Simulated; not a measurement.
# CCH3 on Ag(111), ontop start, 2x2 cell: work function, bands and core levels, part 2 of 4

What would XPS and UPS show for CCH3 on Ag(111), ontop start, 2x2 cell? Spin–orbit coupling is left out of the bands throughout.

DFT, PBE, plane-wave PAW, scalar-relativistic; PAW set soft_1.

So far, work function, upper face (eV): step 2 (the clean face) 4.49; step 3 (relaxation) 3.80.

### 4. Bands by layer

The main run: bands along the zone's path, each state's share in the top and middle regions, the DOS and the planar potential. The cell holds 4 small cells, so the bands are unfolded.

File input.yaml:

```yaml
crystal:
  lattice:
    - [5.8689862838, 0.0, 0.0]
    - [2.9344931419, 5.0826912163, 0.0]
    - [0.0, 0.0, 26.0180108514]
  atoms:
    - { symbol: H, position: [0.3001544631, 0.2304210476, 0.686628412] }
    - { symbol: H, position: [0.9687766778, 0.3007616594, 0.6866049788] }
    - { symbol: H, position: [0.2298665353, 0.9693755068, 0.6866305214] }
    - { symbol: C, position: [0.1663299173, 0.1668062215, 0.6709798864] }
    - { symbol: C, position: [0.1665109388, 0.1666968361, 0.6135342092] }
    - { symbol: Ag, position: [-0.00415265, -0.00309185, 0.565612092] }
    - { symbol: Ag, position: [0.5070902204, -0.0041005965, 0.5656303143] }
    - { symbol: Ag, position: [-0.0031508713, 0.5070463473, 0.5656227803] }
    - { symbol: Ag, position: [0.499943866, 0.500013844, 0.561736382] }
    - { symbol: Ag, position: [0.8336690556, 0.3332719803, 0.4708510402] }
    - { symbol: Ag, position: [0.3330431559, 0.3332378593, 0.4708511478] }
    - { symbol: Ag, position: [0.8332507585, 0.8334286685, 0.4740734904] }
    - { symbol: Ag, position: [0.3330799379, 0.8337670385, 0.4708770819] }
    - { symbol: Ag, position: [0.166666667, 0.166666667, 0.380352044] }
    - { symbol: Ag, position: [0.666666667, 0.166666667, 0.380352044] }
    - { symbol: Ag, position: [0.166666667, 0.666666667, 0.380352044] }
    - { symbol: Ag, position: [0.666666667, 0.666666667, 0.380352044] }
    - { symbol: Ag, position: [0.0, 0.0, 0.288261852] }
    - { symbol: Ag, position: [0.5, 0.0, 0.288261852] }
    - { symbol: Ag, position: [0.0, 0.5, 0.288261852] }
    - { symbol: Ag, position: [0.5, 0.5, 0.288261852] }
kpoints:
  mp_grid: { grid: [6, 6, 1] }
scf:
  occupations: { method: fermi_dirac, width: 0.05 }
  n_extra_bands: 22
hamiltonian:
  xc: pbe
  pseudopotentials: { kind: paw, paw: { folder: soft_1 } }
output:
  forces: true
  write_potential: true
  volumetric_format: []
  dos:
    projected:
      site_lists:
        adsorbate: [0, 1, 2, 3, 4]
        layer_1: [5, 6, 7, 8]
        layer_2: [9, 10, 11, 12]
        layer_3: [13, 14, 15, 16]
        other_layers: [17, 18, 19, 20]
    de: 0.05
    e_range: [-30, 12]
    method: { smearing: { sigma: 0.15, scheme: gaussian } }
  eigenstates:
    kpoints:
      - [0.33333333, -0.33333333, 0.0]
      - [0.25, -0.375, 0.0]
      - [0.16666667, -0.41666667, 0.0]
      - [0.08333333, -0.45833333, 0.0]
      - [0.0, 0.5, 0.0]
      - [-0.08333333, 0.45833333, 0.0]
      # [... 29 more points ...]
      - [0.25, 0.5, 0.0]
      - [0.29166667, -0.41666667, 0.0]
    e_range: [-8.0, 4.0]
    unfold:
      supercell_matrix: [[2, 0, 0], [0, 2, 0], [0, 0, 1]]
      layers:
        axis: 3
        edges: [0.134522, 0.397693, 0.397793, 0.584496, 0.589581, 0.840369]
efield:
  axis: 3
  dipole_correction: true
```

Started as:

```
dft run input.yaml --threads 8 --pin off --max-ram 40960MiB --backend cuda --events-out ev --progress --plain --runs-dir out
```

Numbers of over 12 decimals in the logs are rounded to 6 here.

The log of the run:

```text
[...]
Crystal: 21 atoms, lattice volume = 776.124 Å³
Basis set: ecut = 420 eV, 15123 PW (Γ), exchange–correlation on 80×80×360 points (8 copies of the dense FFT grid, shifted against one another)
Bands: 180, of which v1, the nominal top of the filled ones, is band 158 counted from 1 (157 counted from 0)
Symmetry: 1 space group operations
[...]
k-points: 20 of 36 (time reversal used)
[...]
SCF iter   1: F=—  HF=-122003.322727 eV  |F-HF|=—  |Δ(HF+E_count)|=         —  Δρ=5.62e-2  dr2=4.98e1  ethr=3.10e-3  p=0.000 e·Å  D=1.26e-6 V/Å  ΔV_dip=-0.00 eV  dr2_dipole=7.07e0  V_vac-E_F(+/−)=4.85/4.85 eV  ⟨swp⟩=6.3  Hψ=13941  notcnv=0  defer=105
[...]
SCF iter   6: F=—  HF=-121994.492116 eV  |F-HF|=—  |Δ(HF+E_count)|=   2.66e-3  Δρ=3.76e-4  dr2=1.69e-3  ethr=1.16e-5  p=0.120 e·Å  D=2.79e-2 V/Å  ΔV_dip=-0.73 eV  dr2_dipole=1.37e-4  V_vac-E_F(+/−)=3.77/4.49 eV  ⟨swp⟩=2.0  Hψ=5276  notcnv=0  defer=276
[...]
SCF 1 converged in 11 iterations: F = -121994.494456 eV  dr2 = 3.60e-8
[...]
SCF converged after 11 iterations
[...]
```

Wall time 7 s (1 × NVIDIA GB200 with 8 threads of Arm Neoverse V2, shared host); peak memory 3.9 GiB.

In the SCF lines HF is the Harris–Foulkes energy and dr2 the Hartree energy of the density residual, in eV; the loop may stop once dr2 is under the threshold and the program's other checks hold. Hψ counts applications of the Hamiltonian.

Numbers from this step:

* Fermi energy: 3.683 eV
* share of occupied states in no projected shell: 0.01 of the occupied states in the window
* DOS at the Fermi level: 6.083 states/eV/cell
* work function, upper face: 3.805 eV

A(k,E), total over k along the path and E. Zero: Fermi level.

Values in eV⁻¹, 12 rows by 16 columns, each cell a mean:
```
1.3 0.7 0.4 0.5 0.4 0.5 0.8 0.8 0.3 0.5 0.4 0.6 0.5 0.6 1.3 1.8
0.8 0.7 0.6 0.5 0.6 0.3 0.2 0.2 0.5 0.6 0.6 0.6 1.2 1.5 1.7 0.7
0.4 0.9 0.5 0.5 0.7 0.7 0.4 0.5 0.7 0.5 0.6 0.7 1.5 1.7 0.9 0.3
0.4 0.9 0.8 0.6 0.5 0.7 0.9 0.8 0.6 0.6 0.5 0.9 1.4 0.9 0.3 0.3
0.2 0.5 1.0 0.6 0.6 0.7 0.8 0.7 0.7 0.5 0.8 1.1 0.6 0.4 0.3 0.2
0.3 0.4 1.2 1.0 0.9 0.6 0.6 0.6 0.7 1.0 0.9 1.0 0.5 0.5 0.3 0.3
2.3 2.5 2.6 2.9 2.0 2.3 2.6 2.5 2.2 2.1 3.4 4.5 5.1 4.2 2.8 2.3
5.8 5.7 5.5 6.2 7.1 6.9 7.0 6.9 6.9 7.8 7.4 5.6 4.9 5.5 6.1 5.9
7.1 6.8 7.0 7.3 8.0 8.9 8.9 8.9 8.7 7.0 5.3 4.3 4.0 4.4 5.6 7.0
4.8 5.0 5.1 5.1 4.3 3.1 2.2 2.5 3.6 4.5 4.9 4.7 4.5 5.0 5.4 4.9
1.0 1.1 1.1 1.1 1.7 2.1 2.3 2.2 2.0 1.6 1.5 2.0 2.3 1.8 1.2 1.0
0.2 0.2 0.2 0.2 0.2 0.6 1.0 0.9 0.4 0.2 0.2 0.2 0.3 0.2 0.2 0.2
```
Columns: k along the path (Å⁻¹) from 0 to 3.38; rows upwards: E (eV) from -7.7 to 3.39.

A(k,E), top over k along the path and E. Zero: Fermi level.

Ten even steps from '_' (0.02 eV⁻¹) to '@' (0.97 eV⁻¹), each cell a mean:
```
__..__________..__::%%@@@@@@@@==......______..____..________
______________....__..::--::........______..____________....
..______________....__________..::____....__......____......
..::..........____::..______......__..______..........__....
__....__________........__......__________..______..::::..__
::..________....____..::::::..________..________........::::
................____..........__......____........::..____..
____........____........::::......______....::--::......____
______..__....____......____....______......________________
____________....____________________..______________________
________________..________________..________________________
__________________..__________....__________________________
______..______..____..........____......____........________
......................::::::::..............................
..............::::::::......::::::::::..::::::::::::........
::::::::::::::::::::::........::::::::::::..........::::::::
::::::::::::::::........................::::::::::::::::::::
..........................................::::::::::::......
----------------::::............::::--::::::::::::::::------
************++++++++++======++++++++++**********######******
____________________________________________________________
____________________________________________________________
```
Columns: k along the path (Å⁻¹) from 0 to 3.38; rows upwards: E (eV) from -7.7 to 3.39.

A(k,E), middle over k along the path and E. Zero: Fermi level.

Ten even steps from '0' (0.03 eV⁻¹) to '9' (5.74 eV⁻¹), each cell a mean:
```
100000000000000000000000000011
000000000000000000000000000110
000000000000000000000000001100
000000000000000000000001111100
000000000000000000000001111000
000000000000000000000001110000
000000000000000000000001000000
000000000000000000000010000000
000000000000000000000000000000
000010000000000000000000000000
000001000000000000001100000000
000001100110000110011111110000
333333332223332222345666654333
444444555556766545675444445544
444554567765456678654433344444
665556667899999976654433334456
666666665443334445433222334566
444454443321111233444433345544
000111111122222212223344331100
000000001111111110000011000000
000000000011111000000000000000
000000000000000000000000000000
```
Columns: k along the path (Å⁻¹) from 0 to 3.38; rows upwards: E (eV) from -7.7 to 3.39.

A(k,E), bottom over k along the path and E. Zero: Fermi level.

Ten even steps from '0' (0.02 eV⁻¹) to '9' (5.60 eV⁻¹), each cell a mean:
```
100000000000000000000000000111
000000000000000000000000001110
000000000000000000000000011100
000000000000000000000011111000
000000000000000000000001110000
000000000000000000000000100000
000000000000000000000000000000
000000000000100000000000000000
000010000000000000000000000000
000000000000000000000000000000
000001000000000000001000000000
000001100110000110011122210000
333333433234443323356666665443
444444555556666556775444445544
666655566665445678643333333456
555555667799999875443333334455
555555554322222334332222234555
333333333321112233344333344333
000000011122222111112233321000
000000000100000100000000000000
000000000001110000000000000000
000000000000000000000000000000
```
Columns: k along the path (Å⁻¹) from 0 to 3.38; rows upwards: E (eV) from -7.7 to 3.39.

Peaks of A(k,E) at the labelled points: for each region the eleven nearest the zero at most, each over 6 % of that point's highest, less those above the energy where the solved bands run out; weight and spread sum the levels within three half widths or 0.3 eV, so near peaks share levels. Peaks of the spectral function, the first 40 of 115 rows:

| point | weight on | E (eV) | A (1/eV) | weight near the peak | rms spread of levels (eV) |
| --- | --- | --- | --- | --- | --- |
| K | total | -6.04 | 1.157 | 0.844 | 0.275 |
| K | total | -5.32 | 7.695 | 5.262 | 0.175 |
| K | total | -4.84 | 8.06 | 6.787 | 0.236 |
| K | total | -4.42 | 8.122 | 7.429 | 0.261 |
| K | total | -4.12 | 7.168 | 6.646 | 0.281 |
| K | total | -3.68 | 7.146 | 6.158 | 0.277 |
| K | total | -3.06 | 7.154 | 4.125 | 0.143 |
| K | total | 0.62 | 0.639 | 0.249 | 0.009 |
| K | total | 1.9 | 0.794 | 0.379 | 0.066 |
| K | total | 2.68 | 0.912 | 0.289 | 0 |
| K | top | -5.36 | 0.2 | 0.16 | 0.255 |
| K | top | -4.84 | 0.277 | 0.279 | 0.236 |
| K | top | -4.48 | 0.369 | 0.275 | 0.199 |
| K | top | -3.7 | 0.176 | 0.168 | 0.233 |
| K | top | -3.34 | 0.25 | 0.189 | 0.233 |
| K | top | -1.14 | 0.14 | 0.073 | 0.093 |
| K | top | 0.18 | 0.231 | 0.239 | 0.218 |
| K | top | 0.62 | 0.346 | 0.149 | 0.008 |
| K | top | 1.88 | 0.397 | 0.21 | 0.064 |
| K | top | 2.68 | 0.172 | 0.069 | 0 |
| K | middle | -5.32 | 4.532 | 2.962 | 0.172 |
| K | middle | -4.84 | 4.019 | 3.723 | 0.239 |
| K | middle | -4.44 | 4.674 | 3.328 | 0.194 |
| K | middle | -3.7 | 3.748 | 2.433 | 0.195 |
| K | middle | -3.34 | 2.727 | 3.621 | 0.294 |
| K | middle | -3.06 | 3.277 | 2.064 | 0.161 |
| K | middle | 1.94 | 0.344 | 0.154 | 0.065 |
| K | middle | 2.68 | 0.576 | 0.199 | 0 |
| K | bottom | -5.3 | 2.926 | 2.062 | 0.162 |
| K | bottom | -4.84 | 3.672 | 2.67 | 0.214 |
| K | bottom | -4.12 | 5.066 | 3.119 | 0.205 |
| K | bottom | -3.62 | 3.316 | 1.575 | 0.134 |
| K | bottom | -3.06 | 3.68 | 1.863 | 0.098 |
| Γ | total | -7.04 | 2.386 | 0.972 | 0 |
| Γ | total | -6.12 | 3.271 | 3.304 | 0.268 |
| Γ | total | -5.86 | 3.784 | 2.645 | 0.17 |
| Γ | total | -4.5 | 14.68 | 9.946 | 0.159 |
| Γ | total | -3.62 | 9.274 | 6.582 | 0.18 |
| Γ | total | -3.3 | 7.897 | 8.496 | 0.257 |
| Γ | total | -3.02 | 6.476 | 5.587 | 0.193 |

The DOS has structure finer than the step of the table below, so its rows give means over 0.5 eV, whole bins alone (the curve runs from -16.4 to 5.47 eV). Peaks (eV: height): total -6.42: 15.9, -4.42: 65.7, -3.02: 62.3, 5.08: 13.4; Ag 4d -4.42: 62.8, -3.02: 60.4; Ag 5s -5.62: 5.60, -1.12: 3.39, -0.23: 4.68, 1.57: 3.57; C 2p -9.93: 1.55, -6.42: 7.89, -0.23: 1.62; Ag 5p* 1.57: 3.24, 2.58: 5.16, 4.47: 6.56, 5.08: 10.3.

* holds the states left over by the projection beside any projected weight of its own. Table of DOS by E, zero at the Fermi level; means over each step; values in states/eV/cell:

| E (eV) | total | Ag 4d | Ag 5s | C 2p | Ag 5p* | H 1s | C 2s |
| --- | --- | --- | --- | --- | --- | --- | --- |
| -15.5 | 0 | 0 | 0 | 0 | 0 | 0 | 0 |
| -15.0 | 0.0519 | 5.9e-4 | 0.00109 | 0.00391 | 3.2e-5 | 0.0119 | 0.0336 |
| -14.5 | 3.80 | 0.0432 | 0.0799 | 0.287 | 0.00232 | 0.877 | 2.47 |
| -14.0 | 0.144 | 0.00163 | 0.00301 | 0.0108 | 8.8e-5 | 0.0331 | 0.0930 |
| -13.5 | 0 | 0 | 0 | 0 | 0 | 0 | 0 |
| -13.0 | 0 | 0 | 0 | 0 | 0 | 0 | 0 |
| -12.5 | 0 | 0 | 0 | 0 | 0 | 0 | 0 |
| -12.0 | 0 | 0 | 0 | 0 | 0 | 0 | 0 |
| -11.5 | 0 | 0 | 0 | 0 | 0 | 0 | 0 |
| -11.0 | 0 | 0 | 0 | 0 | 0 | 0 | 0 |
| -10.5 | 0.0453 | 0.00515 | 0.00367 | 0.0104 | 6.7e-4 | 0.00546 | 0.0199 |
| -10.0 | 3.76 | 0.418 | 0.291 | 0.877 | 0.0555 | 0.458 | 1.67 |
| -9.5 | 0.190 | 0.0208 | 0.0142 | 0.0444 | 0.00280 | 0.0233 | 0.0843 |
| -9.0 | 0 | 0 | 0 | 0 | 0 | 0 | 0 |
| -8.5 | 0 | 0 | 0 | 0 | 0 | 0 | 0 |
| -8.0 | 0 | 0 | 0 | 0 | 0 | 0 | 0 |
| -7.5 | 0.00628 | 0 | 0.00594 | 1.8e-4 | 4.2e-5 | 2.2e-5 | 3.6e-5 |
| -7.0 | 0.831 | 0.0354 | 0.686 | 0.0796 | 0.00771 | 0.0180 | 0.00415 |
| -6.5 | 10.1 | 2.01 | 1.63 | 4.74 | 0.155 | 1.55 | 0.0134 |
| -6.0 | 14.7 | 9.27 | 3.12 | 1.74 | 0.0921 | 0.436 | 0.00532 |
| -5.5 | 44.2 | 38.0 | 4.99 | 0.601 | 0.227 | 0.315 | 0.00657 |
| -5.0 | 44.8 | 41.6 | 1.96 | 0.655 | 0.318 | 0.295 | 0.0105 |
| -4.5 | 57.6 | 54.9 | 1.59 | 0.601 | 0.342 | 0.220 | 0.0129 |
| -4.0 | 54.2 | 51.6 | 1.82 | 0.322 | 0.398 | 0.0727 | 0.0191 |
| -3.5 | 56.2 | 54.4 | 1.21 | 0.217 | 0.266 | 0.0470 | 0.0131 |
| -3.0 | 52.2 | 50.4 | 1.48 | 0.178 | 0.148 | 0.0319 | 0.0154 |
| -2.5 | 8.23 | 6.37 | 1.57 | 0.161 | 0.0823 | 0.0176 | 0.0359 |
| -2.0 | 4.79 | 2.06 | 2.12 | 0.292 | 0.192 | 0.0324 | 0.102 |
| -1.5 | 4.24 | 1.40 | 2.25 | 0.262 | 0.240 | 0.0304 | 0.0546 |
| -1.0 | 4.22 | 0.983 | 2.27 | 0.513 | 0.342 | 0.0594 | 0.0568 |
| -0.5 | 5.55 | 1.08 | 2.53 | 1.08 | 0.695 | 0.112 | 0.0612 |
| 0.0 | 6.81 | 1.14 | 3.24 | 1.04 | 1.23 | 0.108 | 0.0553 |
| 0.5 | 4.40 | 0.566 | 1.90 | 0.646 | 1.14 | 0.0754 | 0.0687 |
| 1.0 | 5.91 | 0.602 | 2.53 | 0.700 | 1.93 | 0.104 | 0.0443 |
| 1.5 | 6.47 | 0.540 | 2.67 | 0.452 | 2.61 | 0.105 | 0.0888 |
| 2.0 | 4.59 | 0.286 | 1.80 | 0.245 | 2.15 | 0.0717 | 0.0381 |
| 2.5 | 6.21 | 0.292 | 1.74 | 0.235 | 3.76 | 0.115 | 0.0646 |
| 3.0 | 3.68 | 0.138 | 0.871 | 0.115 | 2.33 | 0.137 | 0.0838 |
| 3.5 | 5.79 | 0.191 | 1.37 | 0.123 | 3.71 | 0.245 | 0.157 |
| 4.0 | 7.25 | 0.251 | 2.06 | 0.139 | 4.45 | 0.216 | 0.127 |
| 4.5 | 8.44 | 0.199 | 2.16 | 0.154 | 5.51 | 0.290 | 0.128 |
| 5.0 | 10.9 | 0.167 | 2.11 | 0.193 | 8.08 | 0.273 | 0.130 |

Sums over each group's atoms; a table of it gives point samples, which can step over narrow peaks. The DOS of the group by E, zero at the Fermi level; 7 of 11 lines; values in states/eV:

| E (eV) | other layers: Ag 4d | layer 3: Ag 4d | layer 2: Ag 4d | layer 1: Ag 4d | adsorbate: C 2p | other layers: Ag 5s | layer 3: Ag 5s |
| --- | --- | --- | --- | --- | --- | --- | --- |
| -15 | 0 | 0 | 0 | 0 | 5.9e-5 | 0 | 0 |
| -14 | 0 | 0 | 0 | 4.1e-4 | 0.00271 | 0 | 0 |
| -13 | 0 | 0 | 0 | 0 | 0 | 0 | 0 |
| -12 | 0 | 0 | 0 | 0 | 0 | 0 | 0 |
| -11 | 0 | 0 | 0 | 0 | 0 | 0 | 0 |
| -10 | 0 | 2.5e-5 | 0.00273 | 0.640 | 1.35 | 0 | 1.3e-4 |
| -9 | 0 | 0 | 0 | 0 | 0 | 0 | 0 |
| -8 | 0 | 0 | 0 | 0 | 0 | 0 | 0 |
| -7 | 0.00113 | 0.00316 | 0.00151 | 0.00769 | 0.0373 | 0.0798 | 0.340 |
| -6 | 0.524 | 2.63 | 2.13 | 1.36 | 1.25 | 0.403 | 1.30 |
| -5 | 10.1 | 10.2 | 9.69 | 11.5 | 0.604 | 0.579 | 0.431 |
| -4 | 15.3 | 10.2 | 9.69 | 14.7 | 0.325 | 0.531 | 0.323 |
| -3 | 15.4 | 16.5 | 15.9 | 9.77 | 0.192 | 0.470 | 0.272 |
| -2 | 0.235 | 0.487 | 0.777 | 0.905 | 0.370 | 0.599 | 0.331 |
| -1 | 0.138 | 0.193 | 0.167 | 0.313 | 0.403 | 0.696 | 0.289 |
| 0 | 0.228 | 0.282 | 0.192 | 0.369 | 0.953 | 1.02 | 1.01 |
| 1 | 0.129 | 0.128 | 0.141 | 0.324 | 0.876 | 0.959 | 0.632 |
| 2 | 0.0685 | 0.0819 | 0.0605 | 0.113 | 0.267 | 0.366 | 0.726 |
| 3 | 0.0152 | 0.0141 | 0.0224 | 0.0402 | 0.0769 | 0.126 | 0.0943 |
| 4 | 0.0552 | 0.0837 | 0.0904 | 0.0732 | 0.153 | 0.628 | 0.686 |
| 5 | 0.0506 | 0.0356 | 0.0470 | 0.0512 | 0.215 | 1.00 | 0.384 |

This run's widths, added to any smearing of the DOS itself: Gaussian 0.6 eV, Lorentzian 0.1 eV plus 0.05 an eV of depth. Table of intensity by binding energy, zero at the Fermi level; values in % of the maximum within 13 eV:

| binding energy (eV) | 21.2 eV | 100 eV | 400 eV | 1486.7 eV | 8047.8 eV |
| --- | --- | --- | --- | --- | --- |
| -1 | 1.16 | 1.05 | 0.658 | 0.663 | 0.861 |
| 0 | 20.2 | 14.8 | 3.01 | 3.09 | 9.61 |
| 1 | 18.9 | 15.9 | 4.79 | 4.88 | 13.0 |
| 2 | 16.5 | 17.4 | 10.4 | 10.6 | 17.4 |
| 3 | 71.0 | 70.9 | 77.4 | 79.9 | 81.6 |
| 4 | 95.5 | 98.6 | 99.8 | 99.9 | 99.9 |
| 5 | 92.0 | 87.1 | 81.4 | 81.0 | 84.1 |
| 6 | 86.9 | 60.1 | 30.2 | 30.2 | 38.5 |
| 7 | 32.2 | 20.2 | 4.89 | 4.65 | 7.26 |
| 8 | 5.01 | 4.47 | 1.62 | 1.56 | 1.92 |
| 9 | 4.73 | 7.28 | 1.19 | 0.999 | 1.23 |
| 10 | 18.1 | 34.7 | 2.56 | 1.49 | 2.13 |
| 11 | 3.15 | 6.02 | 0.698 | 0.525 | 0.659 |
| 12 | - | 2.81 | 0.411 | 0.335 | 0.398 |
| 13 | - | 4.47 | 0.427 | 0.294 | 0.360 |
| 14 | - | 22.9 | 1.29 | 0.558 | 0.787 |
| 15 | - | 20.9 | 1.16 | 0.493 | 0.700 |
| 16 | - | 3.74 | 0.295 | 0.180 | 0.226 |

Maxima picked by a test of local sharpness, so broad peaks and shoulders can be missing; peaks within 0.45 eV of a curve's cut are left out. Valence peaks, by row:

| photon energy (eV) | binding energy (eV) | height (% of the maximum within 13 eV) | main shell | its share (%) |
| --- | --- | --- | --- | --- |
| 21.2 | 9.95 | 18.27 | C 2p | 48.7 |
| 21.2 | 6.3 | 99.5 | C 2p | 67.42 |
| 21.2 | 4.45 | 100 | Ag 4d | 81.52 |
| 21.2 | 0.35 | 30.82 | C 2p | 80.16 |
| 100 | 14.5 | 35.97 | C 2s | 91.79 |
| 100 | 9.95 | 35.12 | C 2s | 78.38 |
| 100 | 6.25 | 61.84 | C 2p | 64.23 |
| 100 | 4.3 | 100 | Ag 4d | 90.1 |
| 100 | 0.35 | 22.74 | C 2p | 65.8 |
| 400 | 4.15 | 100 | Ag 4d | 99.55 |
| 1487 | 4.15 | 100 | Ag 4d | 99.35 |
| 8048 | 4.15 | 100 | Ag 4d | 92.86 |
| 8048 | 0.35 | 13.92 | Ag 5s | 74.57 |

From the Fermi level. Table of planar mean, electrostatic potential by z:

| z (Å) | planar mean, electrostatic potential (eV) |
| --- | --- |
| 0.0 | 4.23 |
| 0.5 | 4.37 |
| 1.0 | 4.49 |
| 1.5 | 4.49 |
| 2.0 | 4.49 |
| 2.5 | 4.49 |
| 3.0 | 4.49 |
| 3.5 | 4.49 |
| 4.0 | 4.49 |
| 4.5 | 4.47 |
| 5.0 | 4.42 |
| 5.5 | 4.24 |
| 6.0 | 3.57 |
| 6.5 | 0.914 |
| 7.0 | -7.32 |
| 7.5 | -9.52 |
| 8.0 | -7.31 |
| 8.5 | 0.267 |
| 9.0 | -1.12 |
| 9.5 | -8.66 |
| 10.0 | -9.69 |
| 10.5 | -5.99 |
| 11.0 | 0.847 |
| 11.5 | -3.08 |
| 12.0 | -9.33 |
| 12.5 | -9.41 |
| 13.0 | -3.82 |
| 13.5 | 1.10 |
| 14.0 | -4.49 |
| 14.5 | -9.53 |
| 15.0 | -9.17 |
| 15.5 | -3.29 |
| 16.0 | 0.422 |
| 16.5 | 2.78 |
| 17.0 | 2.46 |
| 17.5 | 0.380 |
| 18.0 | 0.806 |
| 18.5 | 3.29 |
| 19.0 | 3.71 |
| 19.5 | 3.79 |
| 20.0 | 3.80 |
| 20.5 | 3.80 |
| 21.0 | 3.80 |
| 21.5 | 3.80 |
| 22.0 | 3.80 |
| 22.5 | 3.80 |
| 23.0 | 3.80 |
| 23.5 | 3.80 |
| 24.0 | 3.80 |
| 24.5 | 3.83 |
| 25.0 | 3.97 |
| 25.5 | 4.10 |

(Continued in part 3 of 4.)

[Logs are printed without paths, hosts, clocks, repeated set-up lines and the standing remarks that a program may print on its own settings, such as how far it seeks lower states.]

[Hosts, paths, dates, database ids (printed as entryN), source tags and the programs' standing remarks are cut or masked in the printed files.]

[Maps of the electrostatic potential energy from the program leave out the sawtooth potential of an applied field or a dipole correction, so their vacuum need not be flat; work functions include it.]
